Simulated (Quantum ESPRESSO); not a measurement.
# Core-hole calculation of the C K edge in ZnCo3C (Pm-3m), part 2 of 3

What does one-electron theory with a core hole give for the C K edge of ZnCo3C (Pm-3m)?

Quantum ESPRESSO 7.5; X-ray absorption near-edge structure, plane-wave PAW PBEsol, one-electron final states by a Lanczos continued fraction.

So far. Step 2 (Ground state of the crystal): The mesh shows no gap, so the system is treated as a metal and the core electron is put at the Fermi level (neutral cell). Step 3 (Spectrum without a core hole, C atom 5): Main maxima below 24 eV (height): 1.2 eV (1.20), 3.3 eV (1.13), 5.1 eV (1.87), 9.9 eV (1.55), 19.0 eV (1.72) and 22.8 eV (0.70).

**6. The atom with a core hole**

Level of this step: all-electron atom with a core hole and its PAW potential, PBEsol, scalar-relativistic (Quantum ESPRESSO).

The final state has one core electron fewer, so a PAW data set is made for an atom with that hole.

C.pbesol-n-kjpaw-1sch.ld1.in reads:

```
&input
   title='C', zed=6., rel=1, iswitch=3, dft='PBESOL',
   config='1s1 2s2 2p3'
/
&inputp
   file_pseudopw='C.pbesol-n-kjpaw-1sch.UPF', author='',
   lpaw=.true.,
   pseudotype=3,
   lloc=-1,
   rcloc=0.9,
   which_augfun='PSQ',
   rmatch_augfun_nc=.true.,
   nlcc=.true.,
   new_core_ps=.true.,
   rcore=0.7,
   tm=.true.,
   zval=5,
   lgipaw_reconstruction=.true., use_paw_as_gipaw=.true.
/
4
2S  1  0  2.00  0.00  1.00  1.20  0.0
2S  1  0  0.00  3.00  1.00  1.20  0.0
2P  2  1  3.00  0.00  0.90  1.40  0.0
2P  2  1  0.00  0.05  0.90  1.40  0.0
```

The run is started by

```sh
$ ld1.x < C.pbesol-n-kjpaw-1sch.ld1.in > C.pbesol-n-kjpaw-1sch.ld1.out
```

What it wrote:

```text
     [... banner and references ...]
PAW data will be used for GIPAW calculation
     --------------------------- All-electron run ----------------------------

     C
     scalar relativistic calculation

     atomic number is  6.00
     dft =PBESOL   lsd =0 sic =0 latt =0  beta=0.20 tr2=1.0E-14
     Exchange-correlation= PBESOL
                           (   1   4  10   8   0   0   0)
     mesh =1073 r(mesh) = 100.30751 a.u. xmin = -7.00 dx = 0.01250
     1 Ry =  13.60569312 eV, c = 137.03599908

     n l     nl                  e(Ry)          e(Ha)          e(eV)
     1 0     1S 1( 1.00)       -23.3437       -11.6718      -317.6071
     2 0     2S 1( 2.00)        -1.1861        -0.5930       -16.1374
     2 1     2P 1( 3.00)        -0.5568        -0.2784        -7.5760

     final scf error:  8.0E-15 reached in  35 iterations

     Etot =     -53.964556 Ry,     -26.982278 Ha,    -734.225185 eV

     Ekin =      53.689746 Ry,      26.844873 Ha,     730.486214 eV
     Encl =    -128.959972 Ry,     -64.479986 Ha,   -1754.589802 eV
     Eh   =      28.790540 Ry,      14.395270 Ha,     391.715256 eV
     Exc  =      -7.484871 Ry,      -3.742435 Ha,    -101.836854 eV

     normalization and overlap integrals

     s(1S/1S) =  1.000000  <r> =   0.2581  <r2> =    0.0897  r(max) =   0.1688
     s(1S/2S) = -0.000135
     s(2S/2S) =  1.000000  <r> =   1.4222  <r2> =    2.4534  r(max) =   1.1005
     s(2P/2P) =  1.000000  <r> =   1.4634  <r2> =    2.8107  r(max) =   0.9712

     ------------------------ End of All-electron run ------------------------

     --------------------- Generating PAW atomic setup --------------------

      Generating local potential from pseudized AE potential:
      Matching radius rcloc =   0.9000

[...]
(   1   4  10   8   0   0   0)
     mesh =1073 r(mesh) = 100.30751 a.u. xmin = -7.00 dx = 0.01250
     1 Ry =  13.60569312 eV, c = 137.03599908

     n l     nl                  e(Ry)          e(Ha)          e(eV)
[...]
final scf error:  8.0E-15 reached in  35 iterations

     Etot =     -53.964556 Ry,     -26.982278 Ha,    -734.225185 eV

     Ekin =      53.689746 Ry,      26.844873 Ha,     730.486214 eV
     Encl =    -128.959972 Ry,     -64.479986 Ha,   -1754.589802 eV
     Eh   =      28.790540 Ry,      14.395270 Ha,     391.715256 eV
     Exc  =      -7.484871 Ry,      -3.742435 Ha,    -101.836854 eV

     normalization and overlap integrals

     s(1S/1S) =  1.000000  <r> =   0.2581  <r2> =    0.0897  r(max) =   0.1688
     s(1S/2S) = -0.000135
     s(2S/2S) =  1.000000  <r> =   1.4222  <r2> =    2.4534  r(max) =   1.1005
     s(2P/2P) =  1.000000  <r> =   1.4634  <r2> =    2.8107  r(max) =   0.9712

     ------------------------ End of All-electron run ------------------------

     ---------------------- Testing the pseudopotential ----------------------

     C
     scalar relativistic calculation

     atomic number is  6.00   valence charge is  5.00
     dft = SLA  PW   PSX  PSC   lsd =0 sic =0 latt =0  beta=0.20 tr2=1.0E-14
     mesh =1073 r(mesh) = 100.30751 xmin = -7.00 dx = 0.01250

     n l     nl             e AE (Ry)        e PS (Ry)    De AE-PS (Ry)
     1 0     2S   1( 2.00)       -1.18607       -1.18608        0.00001
     2 1     2P   1( 3.00)       -0.55682       -0.55683        0.00001

     eps = 5.1E-15  iter =  4

     Etot =     -53.964556 Ry,     -26.982278 Ha,    -734.225185 eV
     Etotps =   -21.622315 Ry,     -10.811157 Ha,    -294.186576 eV

     Ekin =      19.218264 Ry,       9.609132 Ha,     261.477802 eV
     Encl =     -49.292312 Ry,     -24.646156 Ha,    -670.656067 eV
     Ehrt =      15.936602 Ry,       7.968301 Ha,     216.828511 eV
     Ecxc =      -7.484868 Ry,      -3.742434 Ha,    -101.836823 eV
     (Ecc =      -0.321262 Ry,      -0.160631 Ha,      -4.370986 eV)

     ---------------------- End of pseudopotential test ----------------------
```

Wall time 0.89 s (1 MPI rank of Intel Xeon Platinum 8259CL at 2.50GHz (Skylake/Cascade Lake), shared host); peak memory 0.12 GiB.

Removing the core electron and adding it to the valence shell costs the free atom 288.7 eV.

**7. Supercell with XCH, C atom 5**

The holes are 5.3 Å apart. The excited electron is kept in the cell, where it fills the lowest empty states and screens the hole.

scf.in reads:

```
&control
   calculation='scf', prefix='x', pseudo_dir='../pp', outdir='tmp', tprnfor=.true.
/
&system
   ibrav=0, nat=10, ntyp=4, nbnd=63
   ecutwfc=45, ecutrho=360
   occupations='smearing', smearing='mv', degauss=0.015
   nspin=2
   starting_magnetization(2)=0.33
/
&electrons
   conv_thr=1.0e-07, electron_maxstep=120
   mixing_beta=0.3, mixing_mode='local-TF'
/
ATOMIC_SPECIES
Zn 1.0 Zn.pbesol-dn-kjpaw.UPF
Co 1.0 Co.pbesol-n-kjpaw.UPF
C0 1.0 C.pbesol-n-kjpaw-1sch.UPF
C 1.0 C.pbesol-n-kjpaw.UPF
CELL_PARAMETERS angstrom
  3.72695436 0.00000000 3.72695436
  0.00000000 3.72695436 3.72695436
  -3.72695436 0.00000000 3.72695436
ATOMIC_POSITIONS crystal
Zn   0.00000000 0.00000000 0.00000000
Zn   0.50000000 0.00000000 0.50000000
Co   0.50000000 0.00000000 0.00000000
Co   0.00000000 0.00000000 0.50000000
Co   0.00000000 0.50000000 0.50000000
Co   0.50000000 0.50000000 0.00000000
Co   0.00000000 0.50000000 0.00000000
Co   0.50000000 0.50000000 0.50000000
C0   0.25000000 0.50000000 0.75000000
C    0.75000000 0.50000000 0.25000000
K_POINTS automatic
7 7 7 0 0 0
```

The run is started by

```sh
$ OMP_NUM_THREADS=1 mpirun --oversubscribe --bind-to none -np 4 pw.x -nk 4 -in scf.in > scf.out
```

What it wrote:

```text
     [... banner and references ...]
[banner, memory and clock lines left out]
using ibrav=0 with symmetry is DISCOURAGED, use correct ibrav instead

     G-vector sticks info

     bravais-lattice index     =            0
     lattice parameter (alat)  =       9.9602  a.u.
     unit-cell volume          =     698.6969 (a.u.)^3
     number of atoms/cell      =           10
     number of atomic types    =            4
     number of electrons       =        87.00
     number of Kohn-Sham states=           63
     kinetic-energy cutoff     =      45.0000  Ry
     charge density cutoff     =     360.0000  Ry
     scf convergence threshold =      1.0E-07
     mixing beta               =       0.3000
     number of iterations used =            8  local-TF  mixing
     Exchange-correlation= SLA  PW   PSX  PSC
                           (   1   4  10   8   0   0   0)

     celldm(1)=   9.960197  celldm(2)=   0.000000  celldm(3)=   0.000000
     celldm(4)=   0.000000  celldm(5)=   0.000000  celldm(6)=   0.000000

     crystal axes: (cart. coord. in units of alat)
               a(1) = (   0.707107   0.000000   0.707107 )
               a(2) = (   0.000000   0.707107   0.707107 )
               a(3) = (  -0.707107   0.000000   0.707107 )

     reciprocal axes: (cart. coord. in units 2 pi/alat)
               b(1) = (  0.707107 -0.707107  0.707107 )
               b(2) = (  0.000000  1.414214 -0.000000 )
               b(3) = ( -0.707107 -0.707107  0.707107 )

     PseudoPot. #1 for Zn:     Pseudo is Projector augmented-wave + core cor, Zval = 12.0

[...]
12.8562  13.0195  13.0195  13.0195  13.0475  13.0475  13.0475  13.2733
    15.2548  15.2548  15.2548  16.5244  16.5443  17.5047  17.5047  17.5047
    20.1555  20.1555  23.4145  23.4145  23.4145  25.2049  25.9489

     [... bands of 39 further k-points ...]

     the Fermi energy is    13.3064 ev

!    total energy              =   -1479.99282853 Ry
     total all-electron energy =    -24016.044030 Ry
     estimated scf accuracy    <       0.00000004 Ry
     smearing contrib. (-TS)   =       0.00465920 Ry
     internal energy E=F+TS    =   -1479.99748774 Ry

     The total energy is F=E-TS. E is the sum of the following terms:
     one-electron contribution =    -109.25433959 Ry
     hartree contribution      =     174.86983879 Ry
     xc contribution           =    -297.45507884 Ry
     ewald contribution        =    -547.05307328 Ry
     one-center paw contrib.   =    -701.10483482 Ry

     total magnetization       =     2.04 Bohr mag/cell
     absolute magnetization    =     2.43 Bohr mag/cell

     convergence has been achieved in  21 iterations

     Forces acting on atoms (cartesian axes, Ry/au):

     atom    1 type  1   force =    -0.00000000    0.00000000   -0.00000000
     atom    2 type  1   force =     0.00000000   -0.00000000    0.00000000
     atom    3 type  2   force =     0.00000000    0.00789244    0.00000000
[...]
atom    9 type  3   force =    -0.00000000    0.00000000   -0.00000000
     atom   10 type  4   force =    -0.00000000   -0.00000000    0.00000000

     Total force =     0.019332     Total SCF correction =     0.000215

     XML data file, charge density, pseudopotentials, collected wavefunctions

Note: The following floating-point exceptions are signalling: IEEE_DENORMAL
Note: The following floating-point exceptions are signalling: IEEE_DENORMAL
Note: The following floating-point exceptions are signalling: IEEE_DENORMAL
Note: The following floating-point exceptions are signalling: IEEE_DENORMAL
```

It took 2.7 min on 4 MPI ranks; peak memory 0.24 GiB; 11 min of CPU time.

Energy with the hole: -326754.925 eV, cores included.

**8. Spectrum with XCH, C atom 5**

The Lanczos recursion gives the spectrum without computing empty bands; each polarisation needs a run of its own on the full k mesh. xe0 is set between filled and empty states, and states below it are cut, here at the Fermi level, which holds the excited electron. The file of filecore holds the core orbital, taken from the hole-free data set.

xspectra.in reads:

```
&input_xspectra
   calculation='xanes_dipole', edge='K'
   prefix='x', outdir='tmp', xiabs=3, xe0=13.3064
   xonly_plot=.false., x_save_file='xanes.sav'
   xniter=3000, xcheck_conv=20, xerror=0.005
   xcoordcrys=.false., xepsilon(1)=1, xepsilon(2)=0, xepsilon(3)=0
/
&plot
   xnepoint=413, xemin=-10, xemax=45, terminator=.true., cut_occ_states=.true.
   xgamma=0.4
/
&pseudos
   filecore='../C.wfc'
/
&cut_occ
   cut_desmooth=0.1, cut_stepl=0.05, cut_stepu=0.05, cut_ierror=1e-5
/
8 8 8 0 0 0
```

The run is started by

```sh
$ OMP_NUM_THREADS=1 mpirun --oversubscribe --bind-to none -np 4 xspectra.x -nk 4 -in xspectra.in > xspectra.out
```

What it wrote:

```text
     [... banner and references ...]
Reading input_file

     calculation: xanes_dipole

     xepsilon  [cartesian coordinates]:   1.000000   0.000000   0.000000

     xonly_plot: FALSE
        => complete calculation: Lanczos + spectrum plot

     filecore (core-wavefunction file): ../C.wfc

     main plot parameters:
        cut_occ_states: TRUE
        gamma_mode:  constant
        -> using xgamma [eV]:  0.40
        xemin [eV]: -10.00
        xemax [eV]:  45.00
        xnepoint:  413
        xe0 [eV]:  13.306400 (energy zero read in input file)

     WARNING: variable ef_r is obsolete

                      Reading SCF save directory: x.save

     tmp/x.save/

     Exchange-correlation= PBESOL
                           (   1   4  10   8   0   0   0)

     G-vector sticks info

                           Getting the Fermi energy

     From SCF save directory (spin polarized work):
        ehomo [eV]:   13.6617 (highest occupied level:max of up and down)
        elumo [eV]:   13.6865 (lowest occupied level:min of up and down)
        ef    [eV]:   13.6617

     -> ef (in eV) will be written in x_save_file

                           Energy zero of the spectrum

     -> ef will NOT be used as energy zero of the spectrum
       (because xe0 read in input file)

     G-vector sticks info

     bravais-lattice index     =            0
     lattice parameter (alat)  =       9.9602  a.u.
     unit-cell volume          =     698.6969 (a.u.)^3
     number of atoms/cell      =           10
     number of atomic types    =            4
     number of electrons       =        87.00
     number of Kohn-Sham states=           63
     kinetic-energy cutoff     =      45.0000  Ry
     charge density cutoff     =     360.0000  Ry
     Exchange-correlation= PBESOL
                           (   1   4  10   8   0   0   0)

     celldm(1)=   9.960197  celldm(2)=   0.000000  celldm(3)=   0.000000
     celldm(4)=   0.000000  celldm(5)=   0.000000  celldm(6)=   0.000000

     crystal axes: (cart. coord. in units of alat)
               a(1) = (   0.707107   0.000000   0.707107 )
               a(2) = (   0.000000   0.707107   0.707107 )
               a(3) = (  -0.707107   0.000000   0.707107 )

     reciprocal axes: (cart. coord. in units 2 pi/alat)
               b(1) = (  0.707107 -0.707107  0.707107 )
               b(2) = (  0.000000  1.414214 -0.000000 )
               b(3) = ( -0.707107 -0.707107  0.707107 )

     PseudoPot. #1 for Zn:     Pseudo is Projector augmented-wave + core cor, Zval = 12.0

     PseudoPot. #2 for Co:     Pseudo is Projector augmented-wave + core cor, Zval =  9.0

     ../pp/C.pbesol-n-kjpaw-1sch.UPF
     Pseudo is Projector augmented-wave + core cor, Zval =  5.0
     Shape of augmentation charge: PSQ
     Using radial grid of 1073 points,  4 beta functions with:
                l(1) =   0
                l(2) =   0
                l(3) =   1
                l(4) =   1
     Q(r) pseudized with 0 coefficients

     ../pp/C.pbesol-n-kjpaw.UPF
     Pseudo is Projector augmented-wave + core cor, Zval =  4.0
     Shape of augmentation charge: PSQ
     Using radial grid of 1073 points,  4 beta functions with:
                l(1) =   0
                l(2) =   0
                l(3) =   1
                l(4) =   1
     Q(r) pseudized with 0 coefficients

     atomic species   valence    mass     pseudopotential
     Zn               12.00     1.00000     Zn( 1.00)
     Co                9.00     1.00000     Co( 1.00)
     C0                5.00     1.00000     C ( 1.00)
     C                 4.00     1.00000     C ( 1.00)

     Starting magnetic structure
     atomic species   magnetization
     Zn              0.000
     Co              0.330
     C0              0.000
     C               0.000

     48 Sym. Ops., with inversion, found

   Cartesian axes

     site n.     atom                  positions (alat units)
         1        Zn     tau(   1) = (   0.0000000   0.0000000   0.0000000  )
[...]
number of k points=   512  Marzari-Vanderbilt smearing, width (Ry)=  0.0150

     Number of k-points >= 100: set verbosity='high' to print them.

     Dense  grid:    80347 G-vectors     FFT dimensions: (  64,  64,  64)

     Smooth grid:    28571 G-vectors     FFT dimensions: (  48,  45,  48)

     The potential is recalculated from file :
     tmp/x.save/charge-density

     Starting wfcs are   80 atomic wfcs
     Checking if some PAW data can be deallocated...

               Reading core wavefunction file for the absorbing atom

     ../C.wfc successfully read

                              Attributing the PAW radii
                     for the absorbing atom [units: Bohr radius]

        PAW proj 1: r_paw(l= 0)= 1.80  (1.5*r_cut)
        PAW proj 2: r_paw(l= 0)= 1.80  (1.5*r_cut)
        PAW proj 3: r_paw(l= 1)= 2.10  (1.5*r_cut)
        PAW proj 4: r_paw(l= 1)= 2.10  (1.5*r_cut)

        NB: The calculation will not necessary use all these r_paw values.
            - For a edge in the electric-dipole approximation,
              only the r_paw(l=1) values are used.
            - For a K edge in the electric-quadrupole approximation,
              only the r_paw(l=2) values are used.

            - For a L2 or L3 edge in the electric-quadrupole approximation,

              all projectors (s, p and d) are used.

     init_gipaw_1: projectors nearly linearly dependent:
     ntyp =  4, l/n1/n2 =  1 2 1  0.99439377

                          Starting XANES calculation
                     in the electric dipole approximation

     Method of calculation based on the Lanczos recursion algorithm
        - STEP 1: Construction of a kpoint-dependent Lanczos basis,
          in which the Hamiltonian is tridiagonal (each 'iter'
          corresponds to the calculation of one more Lanczos vector)
        - STEP 2: Calculation of the cross-section as a continued fraction
          averaged over the k-points.

     ... Begin STEP 1 ...

        Radial transition matrix element(s) used in the calculation of the
        initial vector of the Lanczos basis (|tilde{phi}_abs> normalized)
        | For PAW proj. (l=1) #1: radial matrix element =   0.220105968
        | For PAW proj. (l=1) #2: radial matrix element =   0.252982938

NB: the   256 k-point are not all listed below because npool=  4
        |-------------------------------------------------------------
        ! k-point #     1:  ( 0.0000,  0.0000,  0.0000),  0.0020,   1
        |-------------------------------------------------------------
 okvan= T
        |   Norm of the initial Lanczos vector: 0.17107174E+00
        |   Estimated error at iter     20:   1.00625582
        |   Estimated error at iter     40:   0.62765572
        |   Estimated error at iter     60:   0.45017548
        |   Estimated error at iter     80:   0.00952077
        !   => CONVERGED at iter    100 with error=  0.00000543
        |-------------------------------------------------------------
        ! k-point #     2:  (-0.0884, -0.0884,  0.0884),  0.0020,   1
        |-------------------------------------------------------------
 okvan= T
        |   Norm of the initial Lanczos vector: 0.17108209E+00
        |   Estimated error at iter     20:   1.00626550
[...]
!   => CONVERGED at iter    260 with error=  0.00260361
        |-------------------------------------------------------------
     [... 253 further k-points ...]
        ! k-point #   256:  (-0.3536,  0.3536,  0.8839),  0.0020,   1
        |-------------------------------------------------------------
 okvan= T
        |   Norm of the initial Lanczos vector: 0.17107914E+00
[...]
|   Estimated error at iter    280:   0.01681555
        |   Estimated error at iter    300:   0.00925113
        |   Estimated error at iter    320:   0.00651658
        !   => CONVERGED at iter    340 with error=  0.00426510

     Results of STEP 1 successfully written in x_save_file
     x_save_file name:
     ->  xanes.sav
     x_save_file version:  2

     ... End STEP 1 ...

     ... Begin STEP 2 ...

     The spectrum is calculated using the following parameters:
        xe0 [eV]:   13.3064
        the occupied states are elimintate from the spectrum
        xemin [eV]: -10.00
        xemax [eV]:  45.00
        xnepoint:  413
        constant broadening parameter [eV]:    0.400
        Core level energy [eV]:  -284.2
         (from electron binding energy of neutral atoms in X-ray data booklet)

     Cross-section successfully written in xanes.dat

     ... End STEP 2 ...

                                END JOB XSpectra

Note: The following floating-point exceptions are signalling: IEEE_DENORMAL
Note: The following floating-point exceptions are signalling: IEEE_DENORMAL
Note: The following floating-point exceptions are signalling: IEEE_DENORMAL
Note: The following floating-point exceptions are signalling: IEEE_DENORMAL
```

Wall time 8.2 min (4 MPI ranks); peak memory 0.18 GiB.

The C K spectrum, C atom 5, excited-electron core hole (neutral cell) (energy from the energy zero of the input (xe0, at the border of filled and empty states); intensity scaled to a mean of 1 over the first 20 eV; the points at xe0, where the cut of filled states can leave a spike, are interpolated):

```csv
E (eV),intensity
-2.0,0.10
-1.4,0.15
-0.8,0.28
-0.2,0.82
0.4,1.73
1.0,1.76
1.6,1.26
2.2,1.27
2.8,1.28
3.4,1.22
4.0,1.79
4.6,1.71
5.2,1.09
5.8,0.72
6.4,0.68
7.0,0.61
7.6,0.72
8.2,0.98
8.8,1.30
9.4,1.40
10.0,0.87
10.6,0.50
11.2,0.52
11.8,0.39
12.4,0.45
13.0,0.57
13.6,0.55
14.2,0.60
14.8,0.66
15.4,0.84
16.0,1.13
16.6,1.39
17.2,1.65
17.8,1.39
18.4,1.01
19.0,0.57
19.6,0.43
20.2,0.45
20.8,0.50
21.4,0.55
22.0,0.52
22.6,0.47
23.2,0.43
23.8,0.46
24.4,0.61
25.0,0.65
25.6,0.55
26.2,0.51
26.8,0.51
27.4,0.43
28.0,0.36
28.6,0.38
29.2,0.46
29.8,0.61
30.4,0.70
31.0,0.70
31.6,0.57
```

Main maxima below 24 eV (height): 0.7 eV (1.89), 2.5 eV (1.35), 4.3 eV (1.93), 9.1 eV (1.48), 17.2 eV (1.66) and 21.5 eV (0.56). 

The total-energy difference is 288.30 eV. One term is added: -6.71 eV, since the hole is spin-paired here and a spin-polarised one costs that much less in the free atom (computed apart). The photon energy is then 281.59 eV. The functional leaves an error in such absolute values: in the free atom PBEsol prices this hole 1.5 eV below PBE (computed apart), and PBE is itself good to a few eV.

(Part 2 of 3 ends here.)

[Banner, clock and machine lines of the logs are left out without a mark of their own.]

[Logs are printed without paths, hosts, clocks, repeated set-up lines and the standing remarks that a program may print on its own settings, such as how far it seeks lower states.]

[Hosts, paths, dates, database ids (printed as entryN), source tags and the programs' standing remarks are cut or masked in the printed files.]

[Lists of maxima count a maximum above −3 eV only where it reaches 4 % of the highest in the window and stands out from its surroundings by 2 % of it (1.5 % where it reaches 55 %); shoulders and weaker maxima are passed over, and of the rest the first, up to two pre-edge ones and the few strongest are named.]
